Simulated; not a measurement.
## Simulated STM of Ag(110) with every second atom of each close-packed row removed

Wanted: filled- and empty-state images of Ag(110) with every second atom of each close-packed row removed.

Calculated with an electronic-structure code; plane-wave DFT, PBEsol, built-in PAW, in the first sound run; inputs show where later runs differ.

**1. The starting structure**

The cell holds 9 atoms: 9 Ag. Its edges and angles: a = 4.090 Å, b = 5.784 Å, c = 22.784 Å, α = 90.0°, β = 90.0°, γ = 90.0°. Vacuum lies along c.

Coordinates:

```cif
data_structure
_symmetry_space_group_name_H-M 'P 1'
_symmetry_Int_Tables_number 1
_cell_length_a 4.0900
_cell_length_b 5.7841
_cell_length_c 22.7841
_cell_angle_alpha 90.000
_cell_angle_beta 90.000
_cell_angle_gamma 90.000
_cell_volume 539.01
loop_
_atom_site_label
_atom_site_type_symbol
_atom_site_fract_x
_atom_site_fract_y
_atom_site_fract_z
_atom_site_occupancy
Ag1 Ag 0.00000 0.00000 0.37307 1
Ag2 Ag 0.00000 0.50000 0.37307 1
Ag3 Ag 0.50000 0.25000 0.43653 1
Ag4 Ag 0.50000 0.75000 0.43653 1
Ag5 Ag 0.00000 0.00000 0.50000 1
Ag6 Ag 0.00000 0.50000 0.50000 1
Ag7 Ag 0.50000 0.25000 0.56347 1
Ag8 Ag 0.50000 0.75000 0.56347 1
Ag9 Ag 0.00000 0.00000 0.62693 1
```

**2. Relaxing the slab**

The structure is relaxed first, because levels and dipoles at a surface follow the positions of the outer atoms.

File input.yaml:

```yaml
crystal:
  lattice:
    - [4.09, 0.0, 0.0]
    - [0.0, 5.7841334701, 0.0]
    - [0.0, 0.0, 22.7841334701]
  atoms:
    - { symbol: Ag, position: [0.0, 0.0, 0.3730666348] }
    - { symbol: Ag, position: [0.0, 0.5, 0.3730666348] }
    - { symbol: Ag, position: [0.5, 0.25, 0.4365333174] }
    - { symbol: Ag, position: [0.5, 0.75, 0.4365333174] }
    - { symbol: Ag, position: [0.0, 0.0, 0.5] }
    - { symbol: Ag, position: [0.0, 0.5, 0.5] }
    - { symbol: Ag, position: [0.5, 0.25, 0.5634666826] }
    - { symbol: Ag, position: [0.5, 0.75, 0.5634666826] }
    - { symbol: Ag, position: [0.0, 0.0, 0.6269333652] }
kpoints:
  mp_grid: { grid: [7, 5, 1] }
hamiltonian:
  xc: pbesol
scf:
  occupations: { method: fermi_dirac, width: 0.1 }
  convergence: { dr2_threshold: 1.0e-08 }
efield:
  axis: 3
  dipole_correction: true
  ramp_position: 0.97
  ramp_width: 0.06
relax:
  f_tol: 0.015
  max_steps: 90
  constraints: [{ sites: [0, 1, 2, 3] }]
output:
  write_potential: true
  write_density: true
  volumetric_format: npy
```

On the command line:

```bash
$ dft run input.yaml --threads 4 --pin off --max-ram 6144MiB --backend cpu --events-out ev --progress --plain --runs-dir out
```

Numbers of over 12 decimals in the logs are rounded to 6 here.

Log:

```text
Engine: dft, x86_64-unknown-linux-gnu
Pseudopotentials: kind: paw
Pseudopotential: Ag, paw, valence charge 19, recommended cutoff 420 eV (normal), Ag.paw
Functional definition: PBEsol
  exchange = pbesol_x
  correlation = pbesol_c
Crystal: 9 atoms, lattice volume = 539.007 Å³
Basis set: ecut = 420 eV, 10507 PW (Γ), exchange–correlation on 60×80×320 points (8 copies of the dense FFT grid, shifted against one another)
Bands: 103, of which v1, the nominal top of the filled ones, is band 86 counted from 1 (85 counted from 0)
Symmetry: 4 space group operations
Space group: Pmm2 (ITA 25), of the structure as read, at distance tolerance 8.1e-5 Å
k-points: 12 of 35
Non-local potential: Ag, projectors of the file, l = 0: 3, l = 1: 2, l = 2: 2, l = 3: 1
PAW form: soft (Blöchl's): semilocal exchange-correlation on the pseudo side does not see the compensation charge
PAW frozen core: Ag, regenerated for the run's functional, and the local potential with it (the file was generated under x = pbe(κ = 0.804, μ = 0.219515), c = pbe(β = 0.066725))
PAW one-centre angular grid: Ag, 590 points (default); XC on 64 Gauss nodes
Initial density: superposition of atomic densities (neutral atoms: chi_scale 0, normalization atom), corrected by the library's trained network
Initial wavefunctions: pseudopotential atomic-orbital guess
Functional: x = pbesol(κ = 0.804, μ = 0.123457), c = pbesol(β = 0.046)
SCF iter   1: F=—  HF=-67696.333265 eV  |F-HF|=—  |Δ(HF+E_count)|=         —  Δρ=4.77e-3  dr2=1.35e-1  ethr=1.77e-3  p=0.030 e·Å  D=1.02e-2 V/Å  ΔV_dip=-0.23 eV  dr2_dipole=5.96e-3  V_vac-E_F(+/−)=4.07/4.30 eV  ⟨swp⟩=7.3  Hψ=5183  notcnv=0  defer=17
efield: sawtooth ramp at fractional position 0.9700 (set: `efield.ramp_position`, or a place that a band, a saddle search or an elastic batch's reference lends), width 0.0600; the density the first Hamiltonian is built on has a dipole p = 0.030 e·Å; the dipole correction subtracts the counter field D = 1.02e-2 V/Å, which shifts the + side's vacuum level by -0.23 eV against the − side's; the planar-averaged density in the ramp window peaks in size at 5.1e-6 e/Å³
preconditioner: auto → LDOS  [metal: Δε(μ)=0.018 eV  Ē_g=8.331 eV  σ=0.100 eV  W_gap=0.05  n_scr=114 (ndim 8)  ℏωp=15.9 eV  f_vac=0.644  D(μ)=2.96/eV (n_scr^D=6)  β→1.0]
SCF iter   2: F=—  HF=-67696.368805 eV  |F-HF|=—  |Δ(HF+E_count)|=   3.55e-2  Δρ=7.05e-3  dr2=2.14e-1  ethr=7.91e-5  p=0.012 e·Å  D=4.17e-3 V/Å  ΔV_dip=-0.09 eV  dr2_dipole=6.62e-4  V_vac-E_F(+/−)=4.29/4.38 eV  ⟨swp⟩=2.2  Hψ=2591  notcnv=0  defer=77
SCF iter   3: F=—  HF=-67696.307310 eV  |F-HF|=—  |Δ(HF+E_count)|=   6.15e-2  Δρ=8.76e-4  dr2=3.66e-3  ethr=7.91e-5  p=0.015 e·Å  D=5.20e-3 V/Å  ΔV_dip=-0.12 eV  dr2_dipole=9.89e-5  V_vac-E_F(+/−)=4.22/4.34 eV  ⟨swp⟩=2.2  Hψ=2288  notcnv=0  defer=77
SCF iter   4: F=—  HF=-67696.306185 eV  |F-HF|=—  |Δ(HF+E_count)|=   1.13e-3  Δρ=1.03e-4  dr2=7.01e-5  ethr=2.14e-6  p=0.018 e·Å  D=5.96e-3 V/Å  ΔV_dip=-0.14 eV  dr2_dipole=4.80e-9  V_vac-E_F(+/−)=4.21/4.34 eV  ⟨swp⟩=3.4  Hψ=2613  notcnv=0  defer=75
SCF iter   5: F=—  HF=-67696.306210 eV  |F-HF|=—  |Δ(HF+E_count)|=   2.51e-5  Δρ=4.82e-5  dr2=1.31e-5  ethr=4.10e-8  p=0.018 e·Å  D=5.98e-3 V/Å  ΔV_dip=-0.14 eV  dr2_dipole=4.63e-7  V_vac-E_F(+/−)=4.21/4.35 eV  ⟨swp⟩=2.7  Hψ=2580  notcnv=0  defer=75
SCF iter   6: F=—  HF=-67696.306193 eV  |F-HF|=—  |Δ(HF+E_count)|=   1.66e-5  Δρ=1.30e-5  dr2=1.34e-6  ethr=7.68e-9  p=0.018 e·Å  D=6.00e-3 V/Å  ΔV_dip=-0.14 eV  dr2_dipole=2.13e-7  V_vac-E_F(+/−)=4.21/4.35 eV  ⟨swp⟩=2.2  Hψ=1945  notcnv=0  defer=75
SCF iter   7: F=—  HF=-67696.306193 eV  |F-HF|=—  |Δ(HF+E_count)|=   9.81e-8  Δρ=4.19e-6  dr2=1.40e-7  ethr=7.81e-10  p=0.018 e·Å  D=6.03e-3 V/Å  ΔV_dip=-0.14 eV  dr2_dipole=4.34e-9  V_vac-E_F(+/−)=4.21/4.35 eV  ⟨swp⟩=2.0  Hψ=1758  notcnv=0  defer=75
SCF iter   8: F=—  HF=-67696.306193 eV  |F-HF|=—  |Δ(HF+E_count)|=   5.61e-8  Δρ=1.14e-6  dr2=1.11e-8  ethr=8.20e-11  p=0.018 e·Å  D=6.04e-3 V/Å  ΔV_dip=-0.14 eV  dr2_dipole=1.60e-10  V_vac-E_F(+/−)=4.21/4.35 eV  ⟨swp⟩=2.0  Hψ=1761  notcnv=0  defer=75
SCF iter   9: F=-67696.306193 eV  HF=-67696.306193 eV  |F-HF|=4.21e-9  |Δ(HF+E_count)|=   1.10e-8  Δρ=5.44e-7  dr2=1.66e-9  ethr=5.85e-12  p=0.018 e·Å  D=6.04e-3 V/Å  ΔV_dip=-0.14 eV  dr2_dipole=9.82e-11  V_vac-E_F(+/−)=4.21/4.35 eV  ⟨swp⟩=8.2  Hψ=7155  notcnv=0
SCF 1 converged in 9 iterations: F = -67696.306193 eV  dr2 = 1.66e-9
  greatest PAW one-centre occupation: 1.001 electrons in one spin orbital (limit 2), on the Ag atom at site 3 (counted from 0), in its partial waves of l = 0
relax step   1: F+E_penalty+E_count = -67696.30619318 eV  Δ(F+E_penalty+E_count) = +0.000e0 eV  max|allowed force component| = 7.356e-1 eV/Å  Δτ_max = 0.0000 Å  (9 SCF iters, accepted)
Initial density: handed on by an earlier stage of this run
Initial wavefunctions: those handed on with the density
iter 1 solved again at ethr=3.21e-5 eV; its pass at ethr=3.10e-3 eV (dr2=5.50e-2 eV) is discarded
SCF iter   1: F=—  HF=-67696.412671 eV  |F-HF|=—  |Δ(HF+E_count)|=         —  Δρ=2.69e-3  dr2=4.68e-2  ethr=3.21e-5  p=0.018 e·Å  D=6.04e-3 V/Å  ΔV_dip=-0.14 eV  dr2_dipole=7.29e-4  V_vac-E_F(+/−)=4.21/4.35 eV  ⟨swp⟩=2.0  Hψ=4785  notcnv=0  defer=71
efield: sawtooth ramp at fractional position 0.9700 (set: `efield.ramp_position`, or a place that a band, a saddle search or an elastic batch's reference lends), width 0.0600; the density the first Hamiltonian is built on has a dipole p = 0.018 e·Å; the dipole correction subtracts the counter field D = 6.04e-3 V/Å, which shifts the + side's vacuum level by -0.14 eV against the − side's; the planar-averaged density in the ramp window peaks in size at 6.1e-7 e/Å³
preconditioner: auto → LDOS  [metal: Δε(μ)=0.055 eV  Ē_g=8.495 eV  σ=0.100 eV  W_gap=0.13  n_scr=114 (ndim 8)  ℏωp=15.9 eV  f_vac=0.649  D(μ)=3.22/eV (n_scr^D=6)  β→1.0]
SCF iter   2: F=—  HF=-67696.412973 eV  |F-HF|=—  |Δ(HF+E_count)|=   3.02e-4  Δρ=3.04e-3  dr2=5.24e-2  ethr=2.74e-5  p=0.007 e·Å  D=2.26e-3 V/Å  ΔV_dip=-0.05 eV  dr2_dipole=1.52e-3  V_vac-E_F(+/−)=4.33/4.38 eV  ⟨swp⟩=2.1  Hψ=2240  notcnv=0  defer=71
SCF iter   3: F=—  HF=-67696.398819 eV  |F-HF|=—  |Δ(HF+E_count)|=   1.42e-2  Δρ=4.63e-4  dr2=1.30e-3  ethr=2.74e-5  p=0.015 e·Å  D=4.96e-3 V/Å  ΔV_dip=-0.11 eV  dr2_dipole=7.28e-5  V_vac-E_F(+/−)=4.26/4.38 eV  ⟨swp⟩=2.0  Hψ=2198  notcnv=0  defer=71
[...]
SCF iter   4: F=—  HF=-67696.405965 eV  |F-HF|=—  |Δ(HF+E_count)|=   4.90e-5  Δρ=8.50e-5  dr2=3.51e-5  ethr=1.42e-7  p=0.009 e·Å  D=3.00e-3 V/Å  ΔV_dip=-0.07 eV  dr2_dipole=2.52e-6  V_vac-E_F(+/−)=4.31/4.38 eV  ⟨swp⟩=2.7  Hψ=2150  notcnv=0  defer=83
SCF iter   5: F=—  HF=-67696.405990 eV  |F-HF|=—  |Δ(HF+E_count)|=   2.44e-5  Δρ=1.42e-5  dr2=1.69e-6  ethr=2.05e-8  p=0.009 e·Å  D=2.91e-3 V/Å  ΔV_dip=-0.07 eV  dr2_dipole=3.27e-7  V_vac-E_F(+/−)=4.31/4.38 eV  ⟨swp⟩=2.0  Hψ=2079  notcnv=0  defer=83
SCF iter   6: F=—  HF=-67696.406028 eV  |F-HF|=—  |Δ(HF+E_count)|=   3.87e-5  Δρ=1.05e-5  dr2=6.56e-7  ethr=9.90e-10  p=0.008 e·Å  D=2.85e-3 V/Å  ΔV_dip=-0.07 eV  dr2_dipole=2.56e-8  V_vac-E_F(+/−)=4.31/4.38 eV  ⟨swp⟩=2.2  Hψ=1971  notcnv=0  defer=83
SCF iter   7: F=—  HF=-67696.406028 eV  |F-HF|=—  |Δ(HF+E_count)|=  3.64e-10  Δρ=2.14e-6  dr2=2.98e-8  ethr=3.83e-10  p=0.008 e·Å  D=2.83e-3 V/Å  ΔV_dip=-0.06 eV  dr2_dipole=2.28e-9  V_vac-E_F(+/−)=4.31/4.38 eV  ⟨swp⟩=2.2  Hψ=1913  notcnv=0  defer=83
SCF iter   8: F=-67696.406028 eV  HF=-67696.406028 eV  |F-HF|=7.60e-9  |Δ(HF+E_count)|=   2.93e-8  Δρ=6.45e-7  dr2=2.68e-9  ethr=5.85e-12  p=0.008 e·Å  D=2.83e-3 V/Å  ΔV_dip=-0.06 eV  dr2_dipole=6.55e-12  V_vac-E_F(+/−)=4.31/4.38 eV  ⟨swp⟩=8.9  Hψ=7357  notcnv=0
SCF 3 converged in 8 iterations: F = -67696.406028 eV  dr2 = 2.68e-9
relax step   3: F+E_penalty+E_count = -67696.40602832 eV  Δ(F+E_penalty+E_count) = -7.362e-3 eV  max|allowed force component| = 3.078e-2 eV/Å  Δτ_max = 0.0687 Å  (8 SCF iters, accepted)
SCF iter   1: F=—  HF=-67696.406087 eV  |F-HF|=—  |Δ(HF+E_count)|=         —  Δρ=1.09e-4  dr2=6.58e-5  ethr=4.44e-7  p=0.008 e·Å  D=2.83e-3 V/Å  ΔV_dip=-0.06 eV  dr2_dipole=2.09e-7  V_vac-E_F(+/−)=4.31/4.38 eV  ⟨swp⟩=3.3  Hψ=2702  notcnv=0  defer=87
efield: sawtooth ramp at fractional position 0.9700 (set: `efield.ramp_position`, or a place that a band, a saddle search or an elastic batch's reference lends), width 0.0600; the density the first Hamiltonian is built on has a dipole p = 0.008 e·Å; the dipole correction subtracts the counter field D = 2.83e-3 V/Å, which shifts the + side's vacuum level by -0.06 eV against the − side's; the planar-averaged density in the ramp window peaks in size at 3.6e-7 e/Å³
preconditioner: auto → LDOS  [metal: Δε(μ)=0.019 eV  Ē_g=8.568 eV  σ=0.100 eV  W_gap=0.05  n_scr=114 (ndim 8)  ℏωp=15.9 eV  f_vac=0.651  D(μ)=3.30/eV (n_scr^D=6)  β→1.0]
SCF iter   2: F=—  HF=-67696.406118 eV  |F-HF|=—  |Δ(HF+E_count)|=   3.10e-5  Δρ=1.09e-4  dr2=7.79e-5  ethr=3.85e-8  p=0.009 e·Å  D=2.97e-3 V/Å  ΔV_dip=-0.07 eV  dr2_dipole=5.99e-6  V_vac-E_F(+/−)=4.31/4.38 eV  ⟨swp⟩=2.2  Hψ=2401  notcnv=0  defer=87
SCF iter   3: F=—  HF=-67696.406091 eV  |F-HF|=—  |Δ(HF+E_count)|=   2.68e-5  Δρ=3.02e-5  dr2=4.24e-6  ethr=3.85e-8  p=0.008 e·Å  D=2.85e-3 V/Å  ΔV_dip=-0.06 eV  dr2_dipole=6.29e-8  V_vac-E_F(+/−)=4.31/4.38 eV  ⟨swp⟩=2.0  Hψ=2082  notcnv=0  defer=87
SCF iter   4: F=—  HF=-67696.406140 eV  |F-HF|=—  |Δ(HF+E_count)|=   4.89e-5  Δρ=1.46e-5  dr2=9.22e-7  ethr=2.48e-9  p=0.009 e·Å  D=2.86e-3 V/Å  ΔV_dip=-0.07 eV  dr2_dipole=2.00e-9  V_vac-E_F(+/−)=4.31/4.38 eV  ⟨swp⟩=2.4  Hψ=2106  notcnv=0  defer=87
SCF iter   5: F=—  HF=-67696.406140 eV  |F-HF|=—  |Δ(HF+E_count)|=   1.71e-7  Δρ=2.82e-6  dr2=3.81e-8  ethr=5.39e-10  p=0.009 e·Å  D=2.87e-3 V/Å  ΔV_dip=-0.07 eV  dr2_dipole=9.80e-11  V_vac-E_F(+/−)=4.31/4.38 eV  ⟨swp⟩=2.0  Hψ=2075  notcnv=0  defer=87
SCF iter   6: F=-67696.406140 eV  HF=-67696.406140 eV  |F-HF|=2.65e-9  |Δ(HF+E_count)|=   1.76e-9  Δρ=1.19e-6  dr2=7.93e-9  ethr=5.85e-12  p=0.009 e·Å  D=2.87e-3 V/Å  ΔV_dip=-0.07 eV  dr2_dipole=1.09e-10  V_vac-E_F(+/−)=4.31/4.38 eV  ⟨swp⟩=9.0  Hψ=7537  notcnv=0
SCF 4 converged in 6 iterations: F = -67696.406140 eV  dr2 = 7.93e-9
relax step   4: F+E_penalty+E_count = -67696.40614008 eV  Δ(F+E_penalty+E_count) = -1.118e-4 eV  max|allowed force component| = 3.375e-3 eV/Å  Δτ_max = 0.0075 Å  (6 SCF iters, accepted)
NSCF: frozen V_eff on 12 k-points
the band table was solved once a step of the walk had ended and its energy, with any forces and stress, was formed, with the checks that follow a solve (6698 applications of the Hamiltonian). They found nothing against the state; the energy, forces and stress were not computed again (output.eigenvalues in the input reference)
WARN: The output density's exchange-correlation potential varies sharply where the density is thin. Do not read a vacuum level from v_tot or v_xc, or from such a field of the output density. On a cell that repeats whose density bears no net charge and no dipole along the vacuum's axis use v_es (v_loc + v_h of the components); under efield.dipole_correction with no amplitude use v_es + v_field, which holds any externa [...]
SCF converged after 6 iterations
Free energy (F): -67696.406140 eV
Harris-Foulkes:  -67696.406140 eV  (|F-HF|=2.65e-9)
Internal energy: -67696.302042 eV  (E = F + TS)
E sigma→0 (E₀):  -67696.354091 eV
Entropy (-TS):   -0.104098 eV (-11.566 meV/atom)
Fermi energy:    1.778644 eV
Dipole field:    D = 0.002858 V/Å  (p = 0.008514 e·Å, saw-weighted, corrected)
Work function:   Φ+ = 4.3126 eV   Φ− = 4.3777 eV
Levels:          The Fermi level and band energies are counted from a zero that moves with the ramp; work functions are not
--- Per-component energies (eV) ---
  E_band       = -4719.897352
  E_kinetic    = 4743.743997
  E_local      = -239561.450822  (includes V_loc(G=0)·N_el)
  E_nonlocal   = 747.516980
  E_hartree    = 117579.606429
  E_xc         = -1645.487492
  E_vxc        = -2098.807837  (∫ρ·V_xc dr)
  E_paw        = -34516.365443  (= ΣΔE_a)
  E_vpaw       = -3710.300940  (= ΣTr[D̂ρ^β])
  E_aug_tail   = 0.002680  (compensation charges beyond the density's cutoff)
  E_efield     = 0.000012  (sawtooth field / dipole correction)
  E_vefield    = 0.179687  (∫n·V_field dr)
  E_ewald      = 84953.226964
  E_core_change = 2.904651  (= ΣΔE_core)
  E_smearing   = -0.104098  (= −TS)
  E_closure    = 0.000000  (closes the sum)
  Σ components = -67696.406140   (vs F -67696.406140, Δ=0.00e0)
--- Forces (eV/Å), atoms counted from 1 ---
  atom   1  Ag     0.00000000     0.00000000     0.35327617
  atom   2  Ag     0.00000000     0.00000000     0.47925198
  atom   3  Ag     0.00000000     0.12268174    -0.41546869
  atom   4  Ag     0.00000000    -0.12268174    -0.41546869
  atom   5  Ag     0.00000000     0.00000000     0.00337544
  atom   6  Ag     0.00000000     0.00000000     0.00020289
  atom   7  Ag     0.00000000    -0.00314919    -0.00110846
  atom   8  Ag     0.00000000     0.00314919    -0.00110846
  atom   9  Ag     0.00000000     0.00000000    -0.00297730
  max |Σ_I F_I| component: 2.51e-5 eV/Å
--- Band table (eV; the first three rows and the last of 12) ---
  k-point 0: bands = [... 82 lower, -0.7377, 0.6985, 1.7057, 1.7143, 2.8102, 3.1397, 3.2872, 4.5611, ... 13 higher]
  k-point 1: bands = [... 82 lower, -0.7794, -0.1172, 0.7566, 1.3610, 3.1387, 3.7215, 3.9506, 4.9871, ... 13 higher]
  k-point 2: bands = [... 82 lower, -0.9269, -0.7787, -0.1788, 1.4472, 2.4464, 3.8661, 5.0270, 6.0727, ... 13 higher]
  k-point 11: bands = [... 82 lower, 0.0613, 0.6017, 1.0587, 1.4889, 2.1715, 2.4682, 3.3127, 3.5651, ... 13 higher]
--- Relaxed structure (4 steps of the walk, 4 accepted, 0 SCFs on fresh bases) ---
  F+E_penalty+E_count = -67696.40614008 eV   max|allowed force component| = 3.375e-3 eV/Å
  atoms:
    - { symbol: Ag, position: [0.0, 0.0, 0.3730666348] }
    - { symbol: Ag, position: [0.0, 0.5, 0.3730666348] }
    - { symbol: Ag, position: [0.5, 0.25, 0.436533] }
    - { symbol: Ag, position: [0.5, 0.75, 0.436533] }
    - { symbol: Ag, position: [0.0, 0.0, 0.496648] }
    - { symbol: Ag, position: [0.0, 0.5, 0.501563] }
    - { symbol: Ag, position: [0.5, 0.250466, 0.560919] }
    - { symbol: Ag, position: [0.5, 0.749534, 0.560919] }
    - { symbol: Ag, position: [0.0, 0.0, 0.615543] }
```

Elapsed: 39 s, on 4 threads of Intel Xeon Platinum 8375C at 2.90GHz (Ice Lake), shared host; peak memory 1.5 GiB.

Relaxation path:

```tsv
step	energy less that of the first step (eV)	largest force component (eV/Å)
1	0.0000	0.7356
2	-0.0925	0.1430
3	-0.0998	0.0308
4	-0.0999	0.0034
```

Forces are held to the 4 operations that the run works with; a distortion that breaks them can't arise in this run.

The atoms that moved most (Å):

```tsv
atom	dx	dy	dz	length
Ag9	0.000	0.000	-0.260	0.260
Ag5	0.000	0.000	-0.076	0.076
Ag7	0.000	0.003	-0.058	0.058
Ag8	0.000	-0.003	-0.058	0.058
Ag6	0.000	0.000	0.036	0.036
```

This step gave:

```yaml
energy_at_zero_smearing: -67696.3541 eV
work_function_upper_face: 4.313 eV
work_function_lower_face: 4.378 eV
dipole_along_the_normal: 0.008514 e·Å
step_between_the_vacuum_levels: -0.06512 eV
```

The relaxation took 4 steps and lowered the energy by 0.100 eV; the largest force on the free atoms ends at 0.0034 eV/Å.

The work function of the upper face is 4.31 eV.

[end of part 1 of 3]

[Logs are printed without paths, hosts, clocks, repeated set-up lines and the standing remarks that a program may print on its own settings, such as how far it seeks lower states.]

[Hosts, paths, dates, database ids (printed as entryN), source tags and the programs' standing remarks are cut or masked in the printed files.]
